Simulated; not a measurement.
## Stack of 1T-MgBr2 under Ga2Se2, shifted by a third of the diagonal in a perpendicular field

What dipole does a perpendicular field induce in the stack of 1T-MgBr2 under Ga2Se2, shifted by a third of the diagonal, and does the gap follow? A positive field points along +c.

Method: plane-wave DFT, PBE-D3(BJ), built-in PAW.

**1. The starting structure**

The cell holds 7 atoms: 2 Br, 1 Mg, 2 Se and 2 Ga. Cell: a = 3.851 Å, b = 3.851 Å, c = 28.195 Å, α = 90.0°, β = 90.0°, γ = 120.0°. Regions: layer 1: 1T-MgBr2, 3 atoms (2 Br and 1 Mg); layer 2: Ga2Se2, 4 atoms (2 Se and 2 Ga). Vacuum lies along c.

Structure file:

```cif
data_structure
_symmetry_space_group_name_H-M 'P 1'
_symmetry_Int_Tables_number 1
_cell_length_a 3.8510
_cell_length_b 3.8510
_cell_length_c 28.1953
_cell_angle_alpha 90.000
_cell_angle_beta 90.000
_cell_angle_gamma 120.000
_cell_volume 362.12
loop_
_atom_site_label
_atom_site_type_symbol
_atom_site_fract_x
_atom_site_fract_y
_atom_site_fract_z
_atom_site_occupancy
Br1 Br 0.66667 0.33333 0.31920 1
Mg2 Mg 0.00000 0.00000 0.36311 1
Br3 Br 0.33333 0.66667 0.40703 1
Se4 Se 0.66667 0.33333 0.51875 1
Ga5 Ga 0.33333 0.66667 0.55650 1
Ga6 Ga 0.33333 0.66667 0.64304 1
Se7 Se 0.66667 0.33333 0.68080 1
```

**2. Relaxing the slab**

The starting cell is a guess, so the in-plane lattice and the atoms are relaxed first, with the slab cut off from its images along the normal. The program lengthens the vector along the normal by itself, so c and the volume that it reports differ from the typed ones.

File input.yaml:

```yaml
crystal:
  lattice:
    - [3.851, 0.0, 0.0]
    - [-1.9255, 3.33506383, 0.0]
    - [0.0, 0.0, 28.1953173393]
  atoms:
    - { symbol: Br, position: [0.6666666667, 0.3333333333, 0.3192019402] }
    - { symbol: Mg, position: [0.0, 0.0, 0.3631137064] }
    - { symbol: Br, position: [0.3333333333, 0.6666666667, 0.4070254725] }
    - { symbol: Se, position: [0.6666666667, 0.3333333333, 0.5187461516] }
    - { symbol: Ga, position: [0.3333333333, 0.6666666667, 0.5565025093] }
    - { symbol: Ga, position: [0.3333333333, 0.6666666667, 0.643041702] }
    - { symbol: Se, position: [0.6666666667, 0.3333333333, 0.6807980598] }
  periodic: [true, true, false]
kpoints:
  mp_grid: { grid: [12, 12, 1] }
hamiltonian:
  xc: pbe
  dispersion: d3bj
scf:
  occupations: { method: fermi_dirac, width: 0.05 }
  convergence: { dr2_threshold: 1.0e-09 }
relax:
  f_tol: 0.004
  max_steps: 90
  cell: {}
output:
  write_potential: true
  write_density: true
  volumetric_format: npy
```

Run with:

```
dft run input.yaml --threads 4 --pin off --max-ram 6144MiB --backend cpu --events-out ev --progress --plain --runs-dir out
```

Numbers of over 12 decimals in the logs are rounded to 6 here.

Output:

```text
Warning: crystal.periodic: the lattice vector that does not repeat stood 0.000° off the slab's normal, 28.195 Å along it as the deck builds it. The run solves the slab on a vector along the normal, 44.191 Å long, with every atom where it was (on the deck's vector they left 18.00 Å outside them, and the widest stretch free of ions among them is 3.15 Å). A fractional position that the run reports is one of the run's ce [...]
Warning: relax.cell: scf.convergence.dr2_threshold = 1e-9 eV is looser than the 1.71631372812e-10 eV advised for a relaxation that steers and ends on the stress (1e-10 eV for each atom of the cell: 7, times the square of relax.cell.stress_2d_tol = 0.05 N/m over 20.2 Å (the atoms' height at the walk's start and 5 Å past either face), 2.476e-2 GPa, over a crystal's default 0.05). What an SCF threshold leaves in a stress goes as its square root, and in the free energy as the threshold itself, and one threshold admits the most on a small cell: [figures from the program's tests cut] Set scf.convergence.dr2_threshold to 1.71631372812e-10 eV or tighter. [rest of the remark cut]
crystal.periodic: the lattice vector that does not repeat stood 0.000° off the slab's normal, 28.195 Å along it as the deck builds it. The run solves the slab on a vector along the normal, 44.191 Å long, with every atom where it was (on the deck's vector they left 18.00 Å outside them, and the widest stretch free of ions among them is 3.15 Å). A fractional position that the run reports is one of the run's cell, which [...]
Engine: dft, aarch64-unknown-linux-gnu
Pseudopotentials: kind: paw
Pseudopotential: Br, paw, valence charge 7, recommended cutoff 420 eV (normal), Br.paw
Pseudopotential: Mg, paw, valence charge 10, recommended cutoff 420 eV (normal), Mg.paw
Pseudopotential: Se, paw, valence charge 16, recommended cutoff 420 eV (normal), Se.paw
Pseudopotential: Ga, paw, valence charge 13, recommended cutoff 420 eV (normal), Ga.paw
Functional definition: PBE
  parameter kappa = 0.804
  parameter beta = 0.066725
  exchange = pbe_x(kappa = kappa, mu = beta*pi^2/3)
  correlation = pbe_c(beta = beta)
Crystal: 7 atoms, lattice volume = 567.555 Å³
Basis set: ecut = 420 eV, 11139 PW (Γ), exchange–correlation on 54×54×600 points (8 copies of the dense FFT grid, shifted against one another)
Bands: 50, of which v1, the nominal top of the filled ones, is band 41 counted from 1 (40 counted from 0)
Symmetry: 6 space group operations
Space group: P3m1 (ITA 156), of the structure as read, at distance tolerance 8.3e-5 Å
k-points: 19 of 144 (time reversal used)
Non-local potential: Br, projectors of the file, l = 0: 2, l = 1: 2, l = 2: 2
Non-local potential: Mg, projectors of the file, l = 0: 3, l = 1: 2, l = 2: 1
Non-local potential: Se, projectors of the file, l = 0: 2, l = 1: 2, l = 2: 3, l = 3: 1
Non-local potential: Ga, projectors of the file, l = 0: 2, l = 1: 2, l = 2: 3, l = 3: 1
PAW form: soft (Blöchl's): semilocal exchange-correlation on the pseudo side does not see the compensation charge
PAW one-centre angular grid: Br, 110 points (default); XC on 64 Gauss nodes
PAW one-centre angular grid: Mg, 110 points (default); XC on 64 Gauss nodes
PAW one-centre angular grid: Se, 590 points (default); XC on 64 Gauss nodes
PAW one-centre angular grid: Ga, 590 points (default); XC on 64 Gauss nodes
Initial density: superposition of atomic densities (neutral atoms: chi_scale 0, normalization atom), corrected by the library's trained network
Initial wavefunctions: pseudopotential atomic-orbital guess
Functional: x = pbe(κ = 0.804, μ = 0.219515), c = pbe(β = 0.066725)
SCF iter   1: F=—  HF=-26002.331492 eV  |F-HF|=—  |Δ(HF+E_count)|=         —  Δρ=8.05e-4  dr2=5.48e-3  ethr=1.77e-3  ⟨swp⟩=13.7  Hψ=5474  notcnv=0  defer=17
preconditioner: auto → Resta (q_TF=auto, 1.976 Å⁻¹)  ε∞=1.7  [insulator: Δε(μ)=1.294 eV  Ē_g=13.774 eV  σ=0.050 eV  W_gap=1.00  n_scr=80 (ndim 8)  ℏωp=11.5 eV  f_vac=0.691  D(μ)=0.00/eV (n_scr^D=0)  ε∞_Penn≈1.7  vacuum switching on, ρ_ref=1.4e-2 e/Å³]
SCF iter   2: F=—  HF=-26002.334983 eV  |F-HF|=—  |Δ(HF+E_count)|=   3.49e-3  Δρ=4.05e-4  dr2=4.57e-3  ethr=6.69e-6  ⟨swp⟩=3.9  Hψ=2657  notcnv=0  defer=48
SCF iter   3: F=—  HF=-26002.334812 eV  |F-HF|=—  |Δ(HF+E_count)|=   1.71e-4  Δρ=2.97e-4  dr2=2.32e-3  ethr=5.58e-6  ⟨swp⟩=2.1  Hψ=1132  notcnv=0  defer=48
SCF iter   4: F=—  HF=-26002.334740 eV  |F-HF|=—  |Δ(HF+E_count)|=   7.25e-5  Δρ=1.47e-4  dr2=2.03e-4  ethr=2.82e-6  ⟨swp⟩=2.3  Hψ=1069  notcnv=0  defer=48
SCF iter   5: F=—  HF=-26002.334792 eV  |F-HF|=—  |Δ(HF+E_count)|=   5.23e-5  Δρ=6.14e-5  dr2=3.52e-5  ethr=2.48e-7  ⟨swp⟩=3.0  Hψ=1482  notcnv=0  defer=48
SCF iter   6: F=—  HF=-26002.334807 eV  |F-HF|=—  |Δ(HF+E_count)|=   1.50e-5  Δρ=2.61e-5  dr2=5.18e-6  ethr=4.29e-8  ⟨swp⟩=2.5  Hψ=1332  notcnv=0  defer=48
SCF iter   7: F=—  HF=-26002.334788 eV  |F-HF|=—  |Δ(HF+E_count)|=   1.88e-5  Δρ=6.31e-6  dr2=4.07e-7  ethr=6.31e-9  ⟨swp⟩=2.8  Hψ=1621  notcnv=0  defer=49
SCF iter   8: F=—  HF=-26002.334789 eV  |F-HF|=—  |Δ(HF+E_count)|=   2.40e-7  Δρ=2.53e-6  dr2=6.63e-8  ethr=4.97e-10  ⟨swp⟩=2.9  Hψ=1660  notcnv=0  defer=49
SCF iter   9: F=—  HF=-26002.334789 eV  |F-HF|=—  |Δ(HF+E_count)|=   5.38e-8  Δρ=9.02e-7  dr2=6.21e-9  ethr=8.09e-11  ⟨swp⟩=2.6  Hψ=1443  notcnv=0  defer=49
SCF iter  10: F=-26002.334789 eV  HF=-26002.334789 eV  |F-HF|=2.20e-9  |Δ(HF+E_count)|=   1.54e-8  Δρ=2.16e-7  dr2=2.28e-10  ethr=1.22e-12  ⟨swp⟩=9.4  Hψ=7746  notcnv=0
SCF 1 converged in 10 iterations: F = -26002.334789 eV  dr2 = 2.28e-10
  greatest PAW one-centre occupation: 1.000 electrons in one spin orbital (limit 2), on the Mg atom at site 1 (counted from 0), in its partial waves of l = 0
relax step   1: F+E_penalty+E_count = -26002.33478866 eV  Δ(F+E_penalty+E_count) = +0.000e0 eV  max|allowed force component| = 1.935e0 eV/Å  Δτ_max = 0.0000 Å  P = +3.488 N/m  Ω = 567.555 Å³  fix = [c, alpha, beta]  reactions: c +0.000 N/m  (10 SCF iters, accepted)
Crystal: 7 atoms, lattice volume = 566.673 Å³
Basis set: ecut = 420 eV, 11043 PW (Γ), exchange–correlation on 54×54×600 points (8 copies of the dense FFT grid, shifted against one another)
Initial density: handed on by an earlier stage of this run
Initial wavefunctions: those handed on with the density
iter 1 solved again at ethr=8.42e-5 eV; its pass at ethr=3.10e-3 eV (dr2=6.90e-2 eV) is discarded
SCF iter   1: F=—  HF=-26002.808996 eV  |F-HF|=—  |Δ(HF+E_count)|=         —  Δρ=2.36e-3  dr2=6.17e-2  ethr=8.42e-5  ⟨swp⟩=3.7  Hψ=5163  notcnv=0
[...]
SCF iter   8: F=—  HF=-26002.863162 eV  |F-HF|=—  |Δ(HF+E_count)|=   2.34e-5  Δρ=3.73e-6  dr2=9.37e-8  ethr=3.22e-9  ⟨swp⟩=2.8  Hψ=1515  notcnv=0  defer=34
SCF iter   9: F=—  HF=-26002.863162 eV  |F-HF|=—  |Δ(HF+E_count)|=   2.34e-8  Δρ=1.59e-6  dr2=1.17e-8  ethr=1.14e-10  ⟨swp⟩=3.2  Hψ=1972  notcnv=0  defer=34
SCF iter  10: F=-26002.863162 eV  HF=-26002.863162 eV  |F-HF|=1.01e-9  |Δ(HF+E_count)|=   1.24e-8  Δρ=4.32e-7  dr2=7.30e-10  ethr=1.22e-12  ⟨swp⟩=9.8  Hψ=7748  notcnv=0
SCF 3 converged in 10 iterations: F = -26002.863162 eV  dr2 = 7.30e-10
relax step   3: F+E_penalty+E_count = -26002.86316237 eV  Δ(F+E_penalty+E_count) = -7.039e-2 eV  max|allowed force component| = 9.879e-2 eV/Å  Δτ_max = 0.1918 Å  P = -0.888 N/m  Ω = 560.151 Å³  energy of the carried Pulay correction = +3.030e-4 eV  fix = [c, alpha, beta]  reactions: c -0.000 N/m  (10 SCF iters, accepted)
[...]
relax step   4: F+E_penalty+E_count = -26002.88535546 eV  Δ(F+E_penalty+E_count) = -2.219e-2 eV  max|allowed force component| = 4.000e-2 eV/Å  Δτ_max = 0.1562 Å  P = -0.440 N/m  Ω = 552.307 Å³  energy of the carried Pulay correction = +6.284e-4 eV  fix = [c, alpha, beta]  reactions: c -0.000 N/m  (11 SCF iters, accepted)
[...]
relax step   5: F+E_penalty+E_count = -26002.88704518 eV  Δ(F+E_penalty+E_count) = -1.690e-3 eV  max|allowed force component| = 1.996e-2 eV/Å  Δτ_max = 0.0360 Å  P = -0.132 N/m  Ω = 549.827 Å³  energy of the carried Pulay correction = +7.322e-4 eV  fix = [c, alpha, beta]  reactions: c -0.000 N/m  (9 SCF iters, accepted)
[...]
relax step   6: F+E_penalty+E_count = -26002.88718091 eV  Δ(F+E_penalty+E_count) = -1.357e-4 eV  max|allowed force component| = 7.736e-3 eV/Å  Δτ_max = 0.0043 Å  P = -0.017 N/m  Ω = 548.972 Å³  energy of the carried Pulay correction = +7.681e-4 eV  fix = [c, alpha, beta]  reactions: c -0.000 N/m  (8 SCF iters, accepted)
[...]
relax step   7: F+E_penalty+E_count = -26002.88718736 eV  Δ(F+E_penalty+E_count) = -6.446e-6 eV  max|allowed force component| = 4.528e-3 eV/Å  Δτ_max = 0.0021 Å  P = +0.009 N/m  Ω = 548.924 Å³  energy of the carried Pulay correction = +7.701e-4 eV  fix = [c, alpha, beta]  reactions: c +0.000 N/m  (7 SCF iters, accepted)
[...]
relax step   8: F+E_penalty+E_count = -26002.88719036 eV  Δ(F+E_penalty+E_count) = -3.007e-6 eV  max|allowed force component| = 1.615e-4 eV/Å  Δτ_max = 0.0009 Å  P = +0.000 N/m  Ω = 548.933 Å³  energy of the carried Pulay correction = +7.697e-4 eV  fix = [c, alpha, beta]  reactions: c +0.000 N/m  (6 SCF iters, accepted)
Initial wavefunctions: pseudopotential atomic-orbital guess (no wavefunctions were taken with the density)
iter 1 solved again at ethr=3.19e-6 eV; its pass at ethr=3.10e-3 eV (dr2=2.62e-3 eV) is discarded
SCF iter   1: F=—  HF=-26002.886427 eV  |F-HF|=—  |Δ(HF+E_count)|=         —  Δρ=1.58e-5  dr2=4.43e-7  ethr=3.19e-6  ⟨swp⟩=4.2  Hψ=8612  notcnv=0
eigensolver tolerance schedule: the retry pair's looser diagonalisation over-reported the residual by 5906.02 of it (diagonalisation noise at an unbounded share of the residual, at the tolerance the schedule requests for it); recorded, not acted on — ethr = c·dr2/N_el stays at c = 1.0e-1
SCF iter   2: F=—  HF=-26002.886400 eV  |F-HF|=—  |Δ(HF+E_count)|=   2.70e-5  Δρ=1.34e-5  dr2=4.22e-7  ethr=5.41e-10  ⟨swp⟩=5.1  Hψ=3433  notcnv=0
SCF iter   3: F=—  HF=-26002.886400 eV  |F-HF|=—  |Δ(HF+E_count)|=   1.44e-7  Δρ=2.39e-6  dr2=4.72e-8  ethr=5.14e-10  ⟨swp⟩=2.1  Hψ=1425  notcnv=0
SCF iter   4: F=—  HF=-26002.886400 eV  |F-HF|=—  |Δ(HF+E_count)|=   1.55e-8  Δρ=9.07e-7  dr2=4.78e-8  ethr=5.76e-11  ⟨swp⟩=3.0  Hψ=1736  notcnv=0
SCF iter   5: F=—  HF=-26002.886400 eV  |F-HF|=—  |Δ(HF+E_count)|=   4.41e-9  Δρ=4.48e-7  dr2=4.81e-9  ethr=5.76e-11  ⟨swp⟩=1.9  Hψ=1022  notcnv=0
SCF iter   6: F=-26002.886400 eV  HF=-26002.886400 eV  |F-HF|=4.62e-10  |Δ(HF+E_count)|=  5.20e-10  Δρ=1.77e-7  dr2=2.30e-10  ethr=1.22e-12  ⟨swp⟩=14.2  Hψ=7938  notcnv=0
SCF 9 converged in 6 iterations: F = -26002.886400 eV  dr2 = 2.30e-10
relax step   9: F+E_penalty+E_count = -26002.88640010 eV  Δ(F+E_penalty+E_count) = +7.903e-4 eV  max|allowed force component| = 2.396e-4 eV/Å  Δτ_max = 0.0000 Å  P = +0.002 N/m  Ω = 548.933 Å³  fix = [c, alpha, beta]  reactions: c +0.000 N/m  stress off target by 1.76e-3 N/m on what of the cell is left free  SCF on the basis re-selected at this cell (its energy is not comparable with the rows above)  (6 SCF iters)
basis re-selected at this cell: Δ(F+E_penalty+E_count) = +7.903e-4 eV, ΔP = +0.002 N/m vs the last step (what re-selecting the basis moved, of the pressure what is left beyond the Pulay correction that the steps carried, after the strain that the cell walked since its last selection, with what the two solves' SCF thresholds leave and, on support functions, any second-order correction that the steps lacked; it is no m [...]
SCF converged after 6 iterations
Free energy (F): -26002.886400 eV
Harris-Foulkes:  -26002.886400 eV  (|F-HF|=4.62e-10)
Internal energy: -26002.886400 eV  (E = F + TS)
E sigma→0 (E₀):  -26002.886400 eV
Fermi energy:    -4.684324 eV
--- Per-component energies (eV) ---
  E_band       = -2285.939321
  E_kinetic    = 811.748544
  E_local      = -343968.933652  (includes V_loc(G=0)·N_el)
  E_nonlocal   = -106.049827
  E_hartree    = 170985.367450
  E_xc         = -905.060365
  E_vxc        = -557.342821  (∫ρ·V_xc dr)
  E_paw        = -12586.073959  (= ΣΔE_a)
  E_vpaw       = -436.094240  (= ΣTr[D̂ρ^β])
  E_aug_tail   = -0.001402  (compensation charges beyond the density's cutoff)
  E_ewald      = 159767.812485
  E_disp       = -1.695674  (pairwise vdW)
  E_smearing   = -0.000000  (= −TS)
  E_closure    = 0.000000  (closes the sum)
  Σ components = -26002.886400   (vs F -26002.886400, Δ=0.00e0)
--- Forces (eV/Å), atoms counted from 1 ---
  atom   1  Br    -0.00000000     0.00000000     0.00003312
  atom   2  Mg     0.00000000    -0.00000000     0.00001984
  atom   3  Br     0.00000000    -0.00000000     0.00003110
  atom   4  Se     0.00000000    -0.00000000    -0.00017349
  atom   5  Ga     0.00000000     0.00000000     0.00000700
  atom   6  Ga     0.00000000     0.00000000    -0.00015579
  atom   7  Se     0.00000000    -0.00000000     0.00023989
  max |Σ_I F_I| component: 1.65e-6 eV/Å
--- 2D stress c σ (N/m, compression-positive) ---
        0.001760       0.000000      -0.000000
        0.000000       0.001760       0.000000
       -0.000000       0.000000       0.000000
  P = ½ c Tr σ = 0.0018 N/m
--- Band table (eV; the first three rows and the last of 19) ---
  k-point 0: bands = [... 37 lower, -6.3738, -6.2431, -6.2431, -5.7866, -3.7981, -2.8559, -2.2276, -1.1976 (-1.1976°), ... 5 higher]
  k-point 1: bands = [... 37 lower, -6.7482, -6.4903, -6.3455, -5.7187, -3.3255, -2.4239, -1.9822, -1.3423 (-1.3423°), ... 5 higher]
  k-point 2: bands = [... 37 lower, -7.3846, -6.7771, -6.6011, -5.7341, -2.7397, -2.4418, -1.4716 (-1.4716°), -1.0583 (-1.0583°), ... 5 higher]
  k-point 18: bands = [... 37 lower, -8.1434, -7.8171, -7.2761, -7.1497, -3.1846, -2.4218, -1.1320, -1.0398, ... 5 higher]
  ° read free of the cell's end (the report's vacuum.weakly_bound_levels)
--- Relaxed structure (8 steps of the walk, 8 accepted, 1 SCFs on fresh bases) ---
  F+E_penalty+E_count = -26002.88640010 eV   max|allowed force component| = 2.396e-4 eV/Å   (the final SCF, on the basis selected at the relaxed cell)
  cell:  # Å, volume = 548.9334 Å³
    - [3.787297, 0.0, 0]
    - [-1.893649, 3.279896, 0]
    - [0, 0, 44.190635]
  atoms:
    - { symbol: Br, position: [0.666667, 0.333333, 0.190563] }
    - { symbol: Mg, position: [0, 0, 0.225158] }
    - { symbol: Br, position: [0.333333, 0.666667, 0.259636] }
    - { symbol: Se, position: [0.666667, 0.333333, 0.333418] }
    - { symbol: Ga, position: [0.333333, 0.666667, 0.359917] }
    - { symbol: Ga, position: [0.333333, 0.666667, 0.415255] }
    - { symbol: Se, position: [0.666667, 0.333333, 0.441805] }
```

Wall time 2.4 min (4 threads of Arm Neoverse V1, shared host); peak memory 1.2 GiB.

The steps of the relaxation:

```csv
step,energy less that of the first step (eV),largest force component (eV/Å),volume (Å³)
1,0.0000,1.9347,567.55
2,-0.4580,0.4658,566.67
3,-0.5284,0.0988,560.15
4,-0.5506,0.0400,552.31
5,-0.5523,0.0200,549.83
6,-0.5524,0.0077,548.97
7,-0.5524,0.0045,548.92
8,-0.5524,0.0002,548.93
9*,-0.5516,0.0002,548.93
```

Relaxation steps marked * repeat the geometry before them on a plane-wave basis chosen anew for their cell, so energy and pressure can jump there.

Forces are held to the 6 operations that the run works with; a distortion that breaks them can't arise in this run.

| cell as run | before | after | change |
| --- | --- | --- | --- |
| a (Å) | 3.851 | 3.787 | -1.7 % |
| b (Å) | 3.851 | 3.787 | -1.7 % |

The atoms that moved most (Å, along periodic axes as changes of fractional coordinates times the final cell, across vacuum about the mean position):

| atom | dx | dy | dz | length |
| --- | --- | --- | --- | --- |
| Br1 | 0.000 | 0.000 | -0.579 | 0.579 |
| Se7 | 0.000 | 0.000 | 0.328 | 0.328 |
| Mg2 | 0.000 | 0.000 | -0.288 | 0.288 |
| Ga6 | 0.000 | 0.000 | 0.220 | 0.220 |
| Ga5 | 0.000 | 0.000 | 0.214 | 0.214 |
| Se4 | 0.000 | 0.000 | 0.108 | 0.108 |

This step gave:

| Quantity | Value |
| --- | --- |
| gap on the k-mesh | 1.912 eV |

The lattice constant a goes from 3.851 to 3.787 Å.

(Part 1 of 3 ends here.)

[Logs are printed without paths, hosts, clocks, repeated set-up lines and the standing remarks that a program may print on its own settings, such as how far it seeks lower states.]

[Hosts, paths, dates, database ids (printed as entryN), source tags and the programs' standing remarks are cut or masked in the printed files.]

[Maps of the electrostatic potential energy from the program leave out the sawtooth potential of an applied field or a dipole correction, so their vacuum need not be flat; planar profiles and work functions include it.]
